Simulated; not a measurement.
## AgBr (model cell, started as NiAs type): phonon inputs changed

Aim: a phonon run on AgBr (model cell, started as NiAs type) at the usual settings, then tests of other inputs against it.

Method: DFT PBE, scalar-relativistic, plane waves, PAW.

The structure was built from a prototype and need not be the compound's stable phase.

## (1) The starting structure

The structure is hexagonal, space group P6_3/mmc (No. 194). Conventional cell: a = 4.267 Å, b = 4.267 Å, c = 6.360 Å, α = 90.00°, β = 90.00°, γ = 120.00°. Nearest to Ag lie 6 Br at 2.93 Å and 2 Ag at 3.18 Å. Nearest to Br lie 6 Ag at 2.93 Å. Farther neighbours and most contacts between anions are not listed.

As a file:

```cif
data_structure
_symmetry_space_group_name_H-M 'P 1'
_symmetry_Int_Tables_number 1
_cell_length_a 4.2672
_cell_length_b 4.2672
_cell_length_c 6.3603
_cell_angle_alpha 90.000
_cell_angle_beta 90.000
_cell_angle_gamma 120.000
_cell_volume 100.30
loop_
_atom_site_label
_atom_site_type_symbol
_atom_site_fract_x
_atom_site_fract_y
_atom_site_fract_z
_atom_site_occupancy
Ag1 Ag 0.00000 0.00000 0.00000 1
Ag2 Ag 0.00000 0.00000 0.50000 1
Br3 Br 0.33333 0.66667 0.25000 1
Br4 Br 0.66667 0.33333 0.75000 1
```

## (2) Zone-centre response

The cell comes from relaxations at this level that are not shown. The zone centre comes first: it holds the modes that light can see, as far as symmetry allows. The response to a homogeneous field gives the Born charges and the dielectric tensor, and its change with displacement the Raman tensors.

Contents of input.yaml:

```yaml
crystal:
  lattice:
    - [4.2672195543, 0.0, 0.0]
    - [-2.1336097772, 3.6955205375, 0.0]
    - [0.0, 0.0, 6.3603136227]
  atoms:
    - { symbol: Ag, position: [0.0, 0.0, 0.0] }
    - { symbol: Ag, position: [0.0, 0.0, 0.5] }
    - { symbol: Br, position: [0.3333333333, 0.6666666667, 0.25] }
    - { symbol: Br, position: [0.6666666667, 0.3333333333, 0.75] }
kpoints:
  mp_grid: { grid: [6, 6, 4] }
hamiltonian:
  xc: pbe
scf:
  occupations: { method: fixed }
output:
  eigenvalues: true
phonons:
  method: dfpt
  dielectric: true
  rigid_motions: translations
  raman: true
```

Run with:

```sh
$ dft run input.yaml --threads 4 --pin off --max-ram 7168MiB --backend cpu --events-out ev --progress --plain --runs-dir out
```

Numbers of over 12 decimals in the logs are rounded to 6 here.

Log:

```text
Engine: dft, aarch64-unknown-linux-gnu
Pseudopotentials: kind: paw
Pseudopotential: Ag, paw, valence charge 19, recommended cutoff 420 eV (normal), Ag.paw
Pseudopotential: Br, paw, valence charge 7, recommended cutoff 420 eV (normal), Br.paw
Functional definition: PBE
  parameter kappa = 0.804
  parameter beta = 0.066725
  exchange = pbe_x(kappa = kappa, mu = beta*pi^2/3)
  correlation = pbe_c(beta = beta)
Crystal: 4 atoms, lattice volume = 100.300 Å³
Basis set: ecut = 420 eV, 1959 PW (Γ), exchange–correlation on 60×60×96 points (8 copies of the dense FFT grid, shifted against one another)
Bands: 32, of which v1, the nominal top of the filled ones, is band 26 counted from 1 (25 counted from 0)
Symmetry: 24 space group operations
k-points: 47 of 144 (irreducible under 2 space group operations, time reversal used)
Non-local potential: Ag, projectors of the file, l = 0: 3, l = 1: 2, l = 2: 2, l = 3: 1
Non-local potential: Br, projectors of the file, l = 0: 2, l = 1: 2, l = 2: 2
PAW form: soft (Blöchl's): semilocal exchange-correlation on the pseudo side does not see the compensation charge
PAW one-centre angular grid: Ag, 590 points (default); XC on 64 Gauss nodes
PAW one-centre angular grid: Br, 110 points (default); XC on 64 Gauss nodes
Initial density: superposition of atomic densities (neutral atoms: chi_scale 0, normalization atom), corrected by the library's trained network
Initial wavefunctions: pseudopotential atomic-orbital guess
Functional: x = pbe(κ = 0.804, μ = 0.219515), c = pbe(β = 0.066725)
SCF iter   1: F=—  HF=-20748.734433 eV  |F-HF|=—  |Δ(HF+E_count)|=         —  Δρ=9.92e-4  dr2=7.75e-4  ethr=1.77e-3  ⟨swp⟩=5.0  Hψ=5002  notcnv=0  defer=186
preconditioner: auto → Resta (q_TF=auto, 2.445 Å⁻¹)  ε∞=6.3  [insulator: Δε(μ)=0.603 eV  Ē_g=9.705 eV  n_scr=22 (ndim 8)  ℏωp=22.2 eV  f_vac=0.056  ε∞_Penn≈6.3]
SCF iter   2: F=—  HF=-20748.735903 eV  |F-HF|=—  |Δ(HF+E_count)|=   1.47e-3  Δρ=6.14e-4  dr2=3.85e-4  ethr=1.49e-6  ⟨swp⟩=3.0  Hψ=3879  notcnv=0  defer=188
SCF iter   3: F=—  HF=-20748.736070 eV  |F-HF|=—  |Δ(HF+E_count)|=   1.67e-4  Δρ=2.38e-4  dr2=5.66e-5  ethr=7.40e-7  ⟨swp⟩=2.0  Hψ=2364  notcnv=0  defer=188
SCF iter   4: F=—  HF=-20748.736063 eV  |F-HF|=—  |Δ(HF+E_count)|=   7.07e-6  Δρ=8.31e-5  dr2=9.40e-6  ethr=1.09e-7  ⟨swp⟩=2.2  Hψ=2284  notcnv=0  defer=177
SCF iter   5: F=—  HF=-20748.736054 eV  |F-HF|=—  |Δ(HF+E_count)|=   8.82e-6  Δρ=4.45e-5  dr2=2.26e-6  ethr=1.81e-8  ⟨swp⟩=2.0  Hψ=2265  notcnv=0  defer=103
SCF iter   6: F=—  HF=-20748.736076 eV  |F-HF|=—  |Δ(HF+E_count)|=   2.20e-5  Δρ=1.13e-5  dr2=1.16e-7  ethr=4.34e-9  ⟨swp⟩=2.0  Hψ=2176  notcnv=0  defer=81
SCF iter   7: F=—  HF=-20748.736076 eV  |F-HF|=—  |Δ(HF+E_count)|=   2.13e-7  Δρ=2.91e-6  dr2=8.82e-9  ethr=2.23e-10  ⟨swp⟩=2.0  Hψ=2236  notcnv=0  defer=82
SCF iter   8: F=—  HF=-20748.736076 eV  |F-HF|=—  |Δ(HF+E_count)|=   1.46e-8  Δρ=5.79e-7  dr2=4.70e-10  ethr=1.70e-11  ⟨swp⟩=2.0  Hψ=2259  notcnv=0  defer=82
SCF iter   9: F=-20748.736076 eV  HF=-20748.736076 eV  |F-HF|=1.46e-11  |Δ(HF+E_count)|=  6.04e-10  Δρ=1.38e-7  dr2=1.99e-11  ethr=1.00e-12  ⟨swp⟩=13.6  Hψ=10419  notcnv=0
SCF 1 converged in 9 iterations: F = -20748.736076 eV  dr2 = 1.99e-11
  greatest PAW one-centre occupation: 1.000 electrons in one spin orbital (limit 2), on the Ag atom at site 1 (counted from 0), in its partial waves of l = 0
DFPT response loops at Γ: preconditioner auto → Resta (q_TF=auto, 2.445 Å⁻¹)  ε∞=9.9 (no band partly filled); β = 1.00, the filter's whole step (`scf.mixing.beta` (0.50) is not read by the response loops at its default; to damp them type it under 1.00, their step now; it binds the ground state too); Broyden in place of MSR1
── the response to a field inside a basis, on 8×8×6 k-points: an SCF that follows is theirs, and a resumed run solves both again ──
Bands: 27, of which v1, the nominal top of the filled ones, is band 26 counted from 1 (25 counted from 0)
k-points: 60
Initial density: handed on by an earlier stage of this run
Initial wavefunctions: pseudopotential atomic-orbital guess (no wavefunctions were taken with the density)
Eigensolver: Dense (60 Hₖ)
SCF iter   1: F=—  HF=-20748.713667 eV  |F-HF|=—  |Δ(HF+E_count)|=         —  Δρ=2.96e-4  dr2=1.23e-5  ethr=1.00e-1
preconditioner: auto → Resta (q_TF=auto, 2.445 Å⁻¹)  ε∞=11.3  [insulator: Δε(μ)=0.710 eV  Ē_g=6.920 eV  n_scr=22 (ndim 8)  ℏωp=22.2 eV  f_vac=0.059  ε∞_Penn≈11.3]
SCF iter   2: F=—  HF=-20748.713687 eV  |F-HF|=—  |Δ(HF+E_count)|=   1.96e-5  Δρ=1.58e-4  dr2=4.55e-6  ethr=2.36e-8
SCF iter   3: F=—  HF=-20748.713695 eV  |F-HF|=—  |Δ(HF+E_count)|=   8.65e-6  Δρ=2.67e-5  dr2=3.99e-7  ethr=8.75e-9
SCF iter   4: F=—  HF=-20748.713695 eV  |F-HF|=—  |Δ(HF+E_count)|=   1.80e-8  Δρ=5.15e-6  dr2=3.04e-8  ethr=7.68e-10
SCF iter   5: F=—  HF=-20748.713695 eV  |F-HF|=—  |Δ(HF+E_count)|=   3.73e-8  Δρ=1.19e-6  dr2=1.91e-9  ethr=5.85e-11
SCF iter   6: F=—  HF=-20748.713695 eV  |F-HF|=—  |Δ(HF+E_count)|=   2.64e-9  Δρ=3.62e-7  dr2=2.06e-10  ethr=3.68e-12
SCF iter   7: F=-20748.713695 eV  HF=-20748.713695 eV  |F-HF|=1.46e-11  |Δ(HF+E_count)|=  4.00e-10  Δρ=1.31e-7  dr2=2.16e-11  ethr=1.00e-12
SCF 1 converged in 7 iterations: F = -20748.713695 eV  dr2 = 2.16e-11
DFPT response loops at Γ: preconditioner auto → Resta (q_TF=auto, 2.445 Å⁻¹)  ε∞=9.2 (no band partly filled); β = 1.00, the filter's whole step (`scf.mixing.beta` (0.50) is not read by the response loops at its default; to damp them type it under 1.00, their step now; it binds the ground state too); Broyden in place of MSR1
DFPT response loops at Γ: mixed as the last ones told, above
WARN: field response: ε∞ stands inside a basis, on 8×8×6 points; the force constants stand on the 6×6×4 k-mesh, whose period is 10.83 times the interband length at k = (0.0000, 0.0000, 0.0000), direct gap 0.627 eV, under 14: take them and everything formed from them as unconverged, and compare with a denser kpoints.mp_grid
SCF converged after 9 iterations
Free energy (F): -20748.736076 eV
Harris-Foulkes:  -20748.736076 eV  (|F-HF|=1.46e-11)
Internal energy: -20748.736076 eV  (E = F + TS)
E sigma→0 (E₀):  -20748.736076 eV
Fermi energy:    7.157055 eV
--- Per-component energies (eV) ---
  E_band       = -766.037809
  E_kinetic    = 1321.133661
  E_local      = -7003.843988  (includes V_loc(G=0)·N_el)
  E_nonlocal   = 307.543380
  E_hartree    = 3067.987071
  E_xc         = -894.087780
  E_vxc        = -670.738919  (∫ρ·V_xc dr)
  E_paw        = -12303.927435  (= ΣΔE_a)
  E_vpaw       = -856.106711  (= ΣTr[D̂ρ^β])
  E_aug_tail   = 0.000620  (compensation charges beyond the density's cutoff)
  E_ewald      = -5243.541604
  E_smearing   = -0.000000  (= −TS)
  E_closure    = -0.000000  (closes the sum)
  Σ components = -20748.736076   (vs F -20748.736076, Δ=0.00e0)
--- Band table (eV; the first three rows and the last of 47) ---
  k-point 0: bands = [... 22 lower, 5.8014, 5.8406, 7.1391, 7.1391, 7.7658, 10.7495, 14.1209, 14.1209, ... 2 higher]
  k-point 1: bands = [... 22 lower, 5.9031, 5.9031, 6.9863, 6.9863, 8.6244, 10.6274, 14.1665, 14.2561, ... 2 higher]
  k-point 2: bands = [... 22 lower, 6.5466, 6.5466, 6.5466, 6.5466, 9.8762, 9.8762, 14.7424, 14.7424, ... 2 higher]
  k-point 46: bands = [... 22 lower, 5.2234, 5.9935, 6.1855, 6.9562, 10.6178, 11.1531, 12.9511, 14.1157, ... 2 higher]
--- Phonons (Γ-DFPT): 4 representative perturbations + reference, on 47 of 144 k-points (Σ response iterations 12) ---
  k mesh reduced under 2 symmetry operations, with k and −k counted as one. Each operation leaves every solved perturbation unchanged. A smaller set is not considered because the run solves the response to a homogeneous field
  ASR residual: 8.323e-5 → 0.000e0 eV/Å²; symmetrization residual: 8.727e-6 eV/Å²
  ASR residual per site (eV/Å²): 5.85e-5 5.85e-5 8.32e-5 8.32e-5
  Γ frequencies (cm⁻¹): 0.00 0.00 0.00 40.98 43.47 43.47 56.74 56.74 74.80 74.80 79.74 118.09
  ε∞ (high-frequency dielectric tensor):
        5.987319     0.000000     0.000000
        0.000000     5.987319    -0.000000
        0.000000    -0.000000     5.850612
  ε⁰ (static dielectric tensor: ions relaxed, cell fixed):
       15.281270    -0.000000     0.000000
       -0.000000    15.281270     0.000000
        0.000000     0.000000    32.577474
  ε⁰ − ε∞ (ionic part):
        9.293951    -0.000000     0.000000
       -0.000000     9.293951     0.000000
        0.000000     0.000000    26.726862
  softest optical mode at Γ: 40.98 cm⁻¹; the repairs (sum rule, projections) moved no ω² at Γ by more than (0.80 cm⁻¹)²
  Born effective charges Z* (e; rows j = field, columns β = displacement):
    site 0:
         1.55979    0.00000    0.00000
         0.00000    1.55979   -0.00000
         0.00000   -0.00000    1.44917
    site 1:
         1.55979    0.00000    0.00000
         0.00000    1.55979   -0.00000
         0.00000   -0.00000    1.44917
    site 2:
        -1.55979   -0.00000   -0.00000
        -0.00000   -1.55979    0.00000
        -0.00000    0.00000   -1.44917
    site 3:
        -1.55979    0.00000   -0.00000
        -0.00000   -1.55979    0.00000
        -0.00000    0.00000   -1.44917
  Z* charge neutrality: 7.777e-3 e pre-enforcement
  solved inside a basis spanned on kpoints, on 8×8×6 k-points transformed towards the longest dipole: ε∞ is read to err by 1.8e-2, Z* by 2.3e-2 e (field_mesh: kpoints solves on kpoints); Z* is corrected for what the basis lacks
  Raman tensors (in the event stream and the table raman_tensors.tsv): an entry may err by 7.1e-3 Å², one of the second-order susceptibility by 1.1e-18 pm/V (basis, points and sum rule); their sum over the sites missed zero by 3.553e-15 Å² ahead of its enforcement
  optical modes at Γ without the LO–TO term, one row a degenerate level:
      ω (cm⁻¹)  modes    IR ((D/Å)²/amu)  static Raman (Å⁴/amu)  depolarisation
         40.98      1             2.1111                 0.0000               —
         43.47      2             0.0000                 0.0000               —
         56.74      2             0.0000                53.2393           0.750
         74.80      2             4.8913                 0.0000               —
         79.74      1             0.0000                 0.0000               —
        118.09      1             0.0000                 0.0000               —
  optical modes at Γ + LO–TO along q̂ = [1.0000, 0.0000, 0.0000]:
      ω (cm⁻¹)  modes    IR ((D/Å)²/amu)  static Raman (Å⁴/amu)  depolarisation
         40.98      1             2.1111                 0.0000               —
         43.47      2             0.0000                 0.0000               —
         56.74      2             0.0000                53.2393           0.750
         74.80      1             2.4456                 0.0000               —
         79.74      1             0.0000                 0.0000               —
        118.09      1             0.0000                 0.0000               —
        119.51      1             2.4456                 0.0000               —
  optical modes at Γ + LO–TO along q̂ = [0.0000, 1.0000, 0.0000]:
      ω (cm⁻¹)  modes    IR ((D/Å)²/amu)  static Raman (Å⁴/amu)  depolarisation
         40.98      1             2.1111                 0.0000               —
         43.47      2             0.0000                 0.0000               —
         56.74      2             0.0000                53.2393           0.750
         74.80      1             2.4456                 0.0000               —
         79.74      1             0.0000                 0.0000               —
        118.09      1             0.0000                 0.0000               —
        119.51      1             2.4456                 0.0000               —
  optical modes at Γ + LO–TO along q̂ = [0.0000, 0.0000, 1.0000]:
      ω (cm⁻¹)  modes    IR ((D/Å)²/amu)  static Raman (Å⁴/amu)  depolarisation
         43.47      2             0.0000                 0.0000               —
         56.74      2             0.0000                53.2393           0.750
         74.80      2             4.8913                 0.0000               —
         79.74      1             0.0000                 0.0000               —
         96.71      1             2.1111                 0.0000               —
        118.09      1             0.0000                 0.0000               —
```

Elapsed: 18 min, on 4 threads of Arm Neoverse N1, shared host; peak memory 1.7 GiB; 42 min of CPU time.

This step gave:

| Item | Value |
| --- | --- |
| gap on the k-mesh | 0.6087 eV |
| volume per atom | 25.07 Å³ |
| sum-rule residual before enforcement | 8.32e-5 eV/Å² |
| miss of the charge sum rule | 0.007777 e |
| estimated error of the dielectric tensor | 0.01760 |
| estimated error of the Born charges | 0.02343 e |
| point group | 6/mmm |
| highest optical mode at the zone centre (no LO-TO term) | 118.1 cm⁻¹ |
| lowest optical zone-centre mode | 40.98 cm⁻¹ |
| mean high-frequency dielectric constant | 5.942 |
| largest Born charge (third of the trace) | 1.523 e |
| mean static dielectric constant | 21.05 |
| top of the zone-centre spectrum with the field | 119.5 cm⁻¹ |

Without the LO-TO term. Patterns of degenerate modes are one choice out of their space. The modes at Γ (shares of kinetic energy by element, %):

```csv
mode,frequency (cm⁻¹),symmetry,Ag %,Br %
1,0.0,acoustic,57,43
2,0.0,acoustic,57,43
3,0.0,acoustic,57,43
4,41.0,A2u,43,57
5,43.5,E2u,100,0
6,43.5,E2u,100,0
7,56.7,E2g,0,100
8,56.7,E2g,0,100
9,74.8,E1u,43,57
10,74.8,E1u,43,57
11,79.7,B2u,100,0
12,118.1,B1g,0,100
```

Displacements in mode 4 (41.0 cm⁻¹), the largest set to 1:
```
Ag1  0.00  0.00 -0.74
Ag2  0.00  0.00 -0.74
Br3  0.00  0.00  1.00
Br4  0.00  0.00  1.00
```

Displacements in mode 5 (43.5 cm⁻¹), the largest set to 1:
```
Ag1  0.00 -1.00  0.00
Ag2  0.00  1.00  0.00
Br3  0.00  0.00  0.00
Br4  0.00  0.00  0.00
```

Before it was imposed, the acoustic sum rule was missed by 8.3e-5 eV/Å² and the charge sum rule by 0.0078 e. Small misses are needed for a sound result but don't prove that mesh and cutoff are converged. The lowest optical mode is real, 41.0 cm⁻¹.

The log warns of the k mesh: “the force constants stand on the 6×6×4 k-mesh, whose period is 10.83 times the interband length at k = (0.0000, 0.0000, 0.0000), direct gap 0.627 eV, under 14: take them and everything formed from them as unconverged”.

[end of part 1 of 2]

[Logs are printed without paths, hosts, clocks, repeated set-up lines and the standing remarks that a program may print on its own settings, such as how far it seeks lower states.]

[Hosts, paths, dates, database ids (printed as entryN), source tags and the programs' standing remarks are cut or masked in the printed files.]
